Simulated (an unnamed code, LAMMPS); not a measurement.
# Mo10Ni24Cr16Fe35Al16 (at. %) with crystalline order left by the classical run (63 atoms): cheaper and dearer calculations compared, part 2 of 3

One fixed geometry of Mo10Ni24Cr16Fe35Al16 (at. %) with crystalline order left by the classical run (63 atoms) is solved on a ladder of settings. A setting counts as converged where the r.m.s. difference of forces stays under 1 % of the r.m.s. force.

unnamed code; Kohn-Sham DFT, PBE, PAW (set soft_2), plane waves.

The cell: 6 Mo, 15 Ni, 10 Cr, 22 Fe and 10 Al. The quench rate of 8 K/ps is orders of magnitude faster than experiment. The starting topology of bonds comes from the classical model.

So far. Step 3 (Plane-wave single point): The r.m.s. force component of 0.48 eV/Å and the pressure of -2.4 GPa set the scale for the differences below.

## Step 4: Functional r2SCAN (500 eV)

The meta-GGA r2SCAN uses the kinetic energy density as well as the density and its gradient. Besides, the cutoff goes from 420 to 500 eV.

This step: Kohn-Sham DFT, r2SCAN, PAW (set soft_2), plane waves (unnamed code).

input.yaml

```yaml
crystal:
  lattice:
    - [9.27815, 0.0, 0.0]
    - [0.0, 9.27815, 0.0]
    - [0.0, 0.0, 9.27815]
  atoms:
    [... the 63 atom lines of step 3 ...]
magnetization:
  spin_polarized: true
kpoints:
  mp_grid: { grid: [2, 2, 2] }
hamiltonian:
  xc: r2scan
scf:
  occupations: { method: cold, width: 0.15 }
  lower_state_search: "off"
output:
  forces: true
  stress: true
  populations: true
  dos:
    method: { smearing: { sigma: 0.1 } }
    de: 0.1
    projected: { site_lists: { Al: [Al], Cr: [Cr], Fe: [Fe], Mo: [Mo], Ni: [Ni] } }
  eigenvalues: true
```

Run with:

```
$ dft run input.yaml --threads 8 --pin off --max-ram 15872MiB --backend cpu --events-out ev --progress --plain --runs-dir out
```

Numbers of over 12 decimals in the logs are rounded to 6 here.

Log:

```text
[...]
Crystal: 63 atoms, lattice volume = 798.701 Å³
Basis set: ecut = 500 eV, 20341 PW (Γ), exchange–correlation on 288×288×288 points (64 copies of the dense FFT grid, shifted against one another)
Bands: 567, of which v1, the nominal top of the filled ones, is band 438 counted from 1 (437 counted from 0)
Symmetry: 1 space group operations
[...]
k-points: 8
[...]
Starting moments: Σ|m| = 67.4 μB on 47 of 63 sites
[...]
SCF iter   1: F=—  HF=-255485.147114 eV  |F-HF|=—  |Δ(HF+E_count)|=         —  Δρ=1.95e-1 (↑1.53e-1 ↓1.95e-1)  dr2=1.77e3  dr2_τ=6.99e0  dr2_m=2.58e1  M=30.611 μB ∫|m|=38.322 μB  β_m=0.30  ethr=3.10e-3  ⟨swp⟩=5.0  Hψ=27174  notcnv=0  defer=317
[...]
SCF iter   3: F=—  HF=-255396.582766 eV  |F-HF|=—  |Δ(HF+E_count)|=    4.39e1  S|Δr|=    0.00e0  Δρ=7.19e-2 (↑7.19e-2 ↓7.05e-2)  dr2=2.98e2  dr2_τ=2.68e0  dr2_m=3.64e0  M=43.697 μB ∫|m|=55.800 μB  β_m=0.30  ethr=3.10e-3  ⟨swp⟩=3.8  Hψ=19422  notcnv=0  defer=1336  κ⁻¹=8.4e-3(r=2)
[...]
SCF iter  11: F=—  HF=-255392.110389 eV  |F-HF|=—  |Δ(HF+E_count)|=   2.68e-1  S|Δr|=    0.00e0  Δρ=1.42e-2 (↑1.42e-2 ↓1.38e-2)  dr2=2.00e-1  dr2_τ=2.43e-2  dr2_m=1.40e0  M=55.556 μB ∫|m|=78.487 μB  β_m=1.20  ethr=5.28e-5  ⟨swp⟩=2.6  Hψ=9883  notcnv=0  defer=1355
[...]
SCF iter  13: F=—  HF=-255392.217881 eV  |F-HF|=—  |Δ(HF+E_count)|=   3.03e-1  S|Δr|=    0.00e0  Δρ=5.54e-3 (↑5.54e-3 ↓4.45e-3)  dr2=4.28e-1  dr2_τ=6.40e-3  dr2_m=1.13e-1  M=55.435 μB ∫|m|=82.704 μB  β_m=1.20  ethr=2.28e-5  ⟨swp⟩=2.8  Hψ=15881  notcnv=0  defer=1362  κ⁻¹=2.3e-1(r=2)
[...]
SCF iter  80: F=—  HF=-255394.603333 eV  |F-HF|=—  |Δ(HF+E_count)|=   7.80e-7  S|Δr|=    0.00e0  Δρ=2.29e-6 (↑2.08e-6 ↓2.29e-6)  dr2=1.18e-7  dr2_τ=8.35e-10  dr2_m=5.84e-9  M=55.853 μB ∫|m|=98.202 μB  β_m=1.20  ethr=2.95e-11  ⟨swp⟩=2.9  Hψ=15233  notcnv=0  defer=1399  κ⁻¹=7.2e-3(r=8)
SCF iter  81: F=-255394.603333 eV  HF=-255394.603333 eV  |F-HF|=7.90e-8  |Δ(HF+E_count)|=   1.94e-7  S|Δr|=    0.00e0  Δρ=1.49e-6 (↑1.49e-6 ↓1.45e-6)  dr2=5.77e-8  dr2_τ=4.05e-10  dr2_m=2.18e-9  M=55.853 μB ∫|m|=98.202 μB  ethr=1.14e-11  ⟨swp⟩=11.0  Hψ=39785  notcnv=0
SCF 1 converged in 81 iterations: F = -255394.603333 eV  dr2 = 5.77e-8
[...]
SCF converged after 81 iterations
Magnetization: 55.8530 μB (465.9265 up, 410.0735 down)
Absolute magnetization: 98.4985 μB (∫|ρ↑−ρ↓|, with the PAW one-centre terms)
[...]
Per-site moments (μB) at R_I (Å): [(-0.244769, 1.051605), (-0.468983, 0.977389), (-0.088548, 1.033917), (-0.593450, 1.049585), (-0.039240, 1.051352), [...]
Free energy (F): -255394.603333 eV
[...]
Internal energy: -255394.623063 eV  (E = F + TS)
E sigma→0 (E₀):  -255394.609910 eV
Entropy (-TS):   0.019730 eV (0.313 meV/atom)
Fermi energy:    16.338786 eV
[...]
Σ components = -255394.603333   (vs F -255394.603333, Δ=0.00e0)
--- Forces (eV/Å), atoms counted from 1 ---
  atom   1  Mo    -0.42134923     0.23270437     0.61415043
  atom   2  Mo    -0.14465454    -0.77714992    -0.55336162
  atom   3  Mo     0.95258476     0.54027526    -1.01949900
  atom   4  Mo     0.02412329     0.17928452    -0.53553133
[...]
atom  63  Al     0.04430419     0.51523530     0.07535394
  max |Σ_I F_I| component: 1.88e-5 eV/Å
--- Stress (GPa, compression-positive) ---
        3.219318      -0.562965      -1.537829
       -0.562943       1.474328       0.977133
       -1.537876       0.977093      -2.093441
  P = ⅓ Tr σ = 0.8667 GPa (8.667 kbar)
--- Band table (eV; the first three rows and the last of 16) ---
[...]
--- Löwdin populations: 63 sites ---
  site symbol       q [e]    m [muB]
     0     Mo     14.1352    -0.3784
     1     Mo     14.2360    -0.7714
     2     Mo     14.2021    -0.1679
[...]
62     Al      3.7869    -0.1644
  spilling = 0.010087 (of n_electrons = 876.000000)
```

Elapsed: 28 min, on 8 threads of Arm Neoverse V1, shared host; peak memory 12 GiB.

Forces differ from the reference by 284 meV/Å r.m.s., 60 % of their size; the pressure by +3.3 GPa. The magnetic state differs (moment 55.9 against 39.1 μB, single sites by up to 4.1 μB), so this needn't be the setting's effect alone.

## Step 5: Cutoff 350 eV

A lower cutoff means fewer plane waves; the question is what that does to the forces. It goes from 420 to 350 eV.

This step: Kohn-Sham DFT, PBE, PAW (set soft_2), plane waves (unnamed code).

input.yaml, as its differences from that of step 4:

```diff
@@ -12,3 +12,3 @@
 hamiltonian:
-  xc: r2scan
+  xc: pbe
 scf:
@@ -21,3 +21,3 @@
   dos:
-    method: { smearing: { sigma: 0.1 } }
+    method: { smearing: { sigma: 0.15 } }
     de: 0.1
@@ -25 +25,3 @@
   eigenvalues: true
+basis:
+  ecutwfc: "350 eV"
```

Log:

```text
Warning: basis.ecutwfc = 350 eV is below the records' recommended 420 eV, and the density's cutoff is lower with it unless basis.ecutrho_ratio is high enough to keep the records' density cutoff: compare with a run at a higher cutoff
[...]
Crystal: 63 atoms, lattice volume = 798.701 Å³
Basis set: ecut = 350 eV, 11837 PW (Γ), exchange–correlation on 120×120×120 points (8 copies of the dense FFT grid, shifted against one another)
Bands: 567, of which v1, the nominal top of the filled ones, is band 438 counted from 1 (437 counted from 0)
Symmetry: 1 space group operations
[...]
k-points: 8
[...]
Starting moments: Σ|m| = 67.4 μB on 47 of 63 sites
[...]
SCF iter   1: F=—  HF=-255148.688852 eV  |F-HF|=—  |Δ(HF+E_count)|=         —  Δρ=2.10e-1 (↑1.50e-1 ↓2.10e-1)  dr2=1.86e3  dr2_m=4.05e1  M=24.619 μB ∫|m|=31.068 μB  β_m=0.30  ethr=3.10e-3  ⟨swp⟩=4.6  Hψ=26494  notcnv=0  defer=240
[...]
SCF iter  99: F=-255046.994501 eV  HF=-255046.994501 eV  |F-HF|=1.97e-8  |Δ(HF+E_count)|=   5.50e-9  S|Δr|=    0.00e0  Δρ=1.45e-6 (↑1.36e-6 ↓1.45e-6)  dr2=2.50e-8  dr2_m=9.88e-9  M=39.145 μB ∫|m|=68.737 μB  ethr=1.14e-11  ⟨swp⟩=1.0  Hψ=17041  notcnv=0
SCF 1 converged in 99 iterations: F = -255046.994501 eV  dr2 = 2.50e-8
[...]
SCF converged after 99 iterations
Magnetization: 39.1454 μB (457.5727 up, 418.4273 down)
Absolute magnetization: 68.8529 μB (∫|ρ↑−ρ↓|, with the PAW one-centre terms)
[...]
Per-site moments (μB) at R_I (Å): [(-0.169984, 1.051605), (-0.066791, 0.977389), (-0.156308, 1.033917), (-0.433652, 1.049585), (-0.105340, 1.051352), [...]
Free energy (F): -255046.994501 eV
[...]
Internal energy: -255047.024052 eV  (E = F + TS)
E sigma→0 (E₀):  -255047.004352 eV
Entropy (-TS):   0.029550 eV (0.469 meV/atom)
Fermi energy:    16.290966 eV
[...]
--- Forces (eV/Å), atoms counted from 1 ---
  atom   1  Mo    -0.46825306     0.78882338    -0.09515652
  atom   2  Mo     0.30336733    -0.81956642    -0.05374394
  atom   3  Mo     0.79345484     0.79639285    -0.86965325
  atom   4  Mo     0.18255640     0.10489030    -0.51551392
  atom   5  Mo    -0.26870940     0.01563690     0.06131249
  atom   6  Mo    -0.05654969     0.08534291    -0.35488610
  atom   7  Ni     0.42391604     0.12319545    -0.24868368
  atom   8  Ni    -0.01251643    -0.46322265     0.19872333
  atom   9  Ni    -0.12089289    -0.43282622    -0.52523891
  atom  10  Ni     0.42380799    -0.61573280    -1.07513825
  atom  11  Ni    -0.32099106     0.35244376    -0.12913255
  atom  12  Ni     0.09270740     0.96389510    -0.39203087
  atom  13  Ni     0.31801850    -0.48506857     0.44583508
  atom  14  Ni    -0.35582827    -0.57204055     0.13210709
[...]
atom  62  Al     0.55123290     0.02225491     0.09765116
  atom  63  Al    -0.25256679     0.79650271     0.18741826
  max |Σ_I F_I| component: 3.37e-5 eV/Å
--- Stress (GPa, compression-positive) ---
        0.182756      -0.500486      -1.431620
       -0.500487      -2.034944       0.973725
       -1.431619       0.973723      -5.087825
  P = ⅓ Tr σ = -2.3133 GPa (-23.133 kbar)
--- Band table (eV; the first three rows and the last of 16) ---
[...]
--- Löwdin populations: 63 sites ---
  site symbol       q [e]    m [muB]
     0     Mo     14.0496    -0.2667
     1     Mo     14.1883    -0.1280
     2     Mo     14.1481    -0.2475
[...]
62     Al      3.6903    -0.1116
  spilling = 0.009065 (of n_electrons = 876.000000)
```

Wall time 16 min (8 threads); peak memory 10 GiB.

The program notes that the cutoff lies under the one recommended for these potentials.

Forces differ from the reference by 6.5 meV/Å r.m.s., 1.4 % of their size, over a tolerance of 1 %; the energy by +20 meV/atom and the pressure by +0.10 GPa.

## Step 6: Γ point alone

Dropping to Γ tests how far the cell itself samples the zone.

input.yaml, the sections that differ from step 5:

```yaml
kpoints:
  mp_grid: { grid: [1, 1, 1] }
output:
  forces: true
  stress: true
  populations: true
  dos:
    method: { smearing: { sigma: 0.1 } }
    de: 0.1
    projected: { site_lists: { Al: [Al], Cr: [Cr], Fe: [Fe], Mo: [Mo], Ni: [Ni] } }
  eigenvalues: true
# crystal, magnetization, hamiltonian, scf: as in step 5
# basis: removed
```

Log:

```text
[...]
Crystal: 63 atoms, lattice volume = 798.701 Å³
Basis set: ecut = 420 eV, 15515 PW (Γ), exchange–correlation on 128×128×128 points (8 copies of the dense FFT grid, shifted against one another)
Bands: 567, of which v1, the nominal top of the filled ones, is band 438 counted from 1 (437 counted from 0)
Symmetry: 1 space group operations
[...]
k-points: 1
[...]
Starting moments: Σ|m| = 67.4 μB on 47 of 63 sites
[...]
SCF iter   1: F=—  HF=-255148.664960 eV  |F-HF|=—  |Δ(HF+E_count)|=         —  Δρ=2.10e-1 (↑1.48e-1 ↓2.10e-1)  dr2=1.83e3  dr2_m=4.29e1  M=23.479 μB ∫|m|=30.543 μB  β_m=0.30  ethr=3.10e-3  ⟨swp⟩=4.5  Hψ=3345  notcnv=0  defer=34
[...]
SCF iter  89: F=-255048.189630 eV  HF=-255048.189630 eV  |F-HF|=8.74e-8  |Δ(HF+E_count)|=   8.70e-9  S|Δr|=    0.00e0  Δρ=2.77e-6 (↑2.58e-6 ↓2.77e-6)  dr2=9.66e-8  dr2_m=3.73e-8  M=36.795 μB ∫|m|=66.626 μB  ethr=1.14e-11  ⟨swp⟩=9.0  Hψ=4698  notcnv=0
SCF 1 converged in 89 iterations: F = -255048.189630 eV  dr2 = 9.66e-8
[...]
SCF converged after 89 iterations
Magnetization: 36.7945 μB (456.3973 up, 419.6027 down)
Absolute magnetization: 66.7967 μB (∫|ρ↑−ρ↓|, with the PAW one-centre terms)
[...]
Per-site moments (μB) at R_I (Å): [(-0.205961, 1.051605), (-0.063508, 0.977389), (-0.199861, 1.033917), (-0.379296, 1.049585), (-0.096124, 1.051352), [...]
Free energy (F): -255048.189630 eV
[...]
Internal energy: -255048.243851 eV  (E = F + TS)
E sigma→0 (E₀):  -255048.207704 eV
Entropy (-TS):   0.054221 eV (0.861 meV/atom)
Fermi energy:    16.328656 eV
[...]
--- Forces (eV/Å), atoms counted from 1 ---
  atom   1  Mo    -0.34111084     0.73937855    -0.01274525
  atom   2  Mo     0.24813632    -0.75069526     0.20079312
  atom   3  Mo     0.77710440     0.93001492    -0.72192340
  atom   4  Mo     0.34368011     0.02184736    -0.48143955
  atom   5  Mo    -0.31033073    -0.06352767     0.07890087
  atom   6  Mo    -0.65035262     0.23715915    -0.26235746
  atom   7  Ni     0.42820084     0.05118822    -0.31273625
  atom   8  Ni     0.05059814    -0.36674922     0.17540766
  atom   9  Ni    -0.13923613    -0.49840107    -0.54335597
  atom  10  Ni     0.52404872    -0.66690587    -1.09167412
  atom  11  Ni    -0.25805001     0.37758189    -0.10206503
  atom  12  Ni     0.07933458     0.96760718    -0.38323149
  atom  13  Ni     0.42722183    -0.40346938     0.45061422
  atom  14  Ni    -0.45109982    -0.69288246     0.10597432
[...]
atom  62  Al     0.51390217     0.11759911     0.09629768
  atom  63  Al    -0.26170642     0.77783550     0.21309545
  max |Σ_I F_I| component: 5.76e-5 eV/Å
--- Stress (GPa, compression-positive) ---
       -0.650804      -0.169244      -1.516394
       -0.169246      -3.147098       1.019681
       -1.516392       1.019682      -5.640565
  P = ⅓ Tr σ = -3.1462 GPa (-31.462 kbar)
--- Band table (eV) ---
[...]
--- Löwdin populations: 63 sites ---
  site symbol       q [e]    m [muB]
     0     Mo     14.0516    -0.3145
     1     Mo     14.1819    -0.1286
     2     Mo     14.1420    -0.3090
[...]
62     Al      3.6712    -0.1110
  spilling = 0.009209 (of n_electrons = 876.000000)
```

Elapsed: 2.2 min, on 8 threads; peak memory 2.8 GiB; 17 min of CPU time.

Forces differ from the reference by 111 meV/Å r.m.s., 23 % of their size; the energy by +0.74 meV/atom and the pressure by -0.73 GPa. The magnetic state differs (moment 36.8 against 39.1 μB), so this needn't be the setting's effect alone.

## Step 7: Cost against change

Each row is set against the plane-wave reference (Kohn-Sham DFT, PBE, PAW (set soft_2), plane waves; r.m.s. force component 0.475 eV/Å). Energies are set beside the reference only for runs with its functional, potentials and electron count. The program adds a Pulay correction for the finite basis to its stress, so pressure follows the cutoff otherwise than in a code without one. Times are for 8 threads of Arm Neoverse V1, shared host. The reference's time includes ELF and grids, which some other runs skip.

```
                         run  Δ force, r.m.s. (meV/Å)  share of r.m.s. force (%)  Δ energy (meV/atom)  Δ pressure (GPa)  cycles     time  host memory (GiB)  moment (μB)
                   reference                        -                          -                    -                 -      98   19 min                 11         39.1
functional r2SCAN (500 eV) †                      284                       59.6                    -              3.28      81   28 min                 12         55.9
               cutoff 350 eV                     6.49                       1.36                 19.7             0.103      99   16 min                 10         39.1
             Γ point alone †                      111                       23.4                0.742            -0.730      89  2.2 min                2.8         36.8
```

† The run ended on another magnetic state or by a fallback minimiser, so its differences needn't be the setting's alone.

[end of part 2 of 3]

[Logs are printed without paths, hosts, clocks, repeated set-up lines and the standing remarks that a program may print on its own settings, such as how far it seeks lower states.]

[Hosts, paths, dates, database ids (printed as entryN), source tags and the programs' standing remarks are cut or masked in the printed files.]
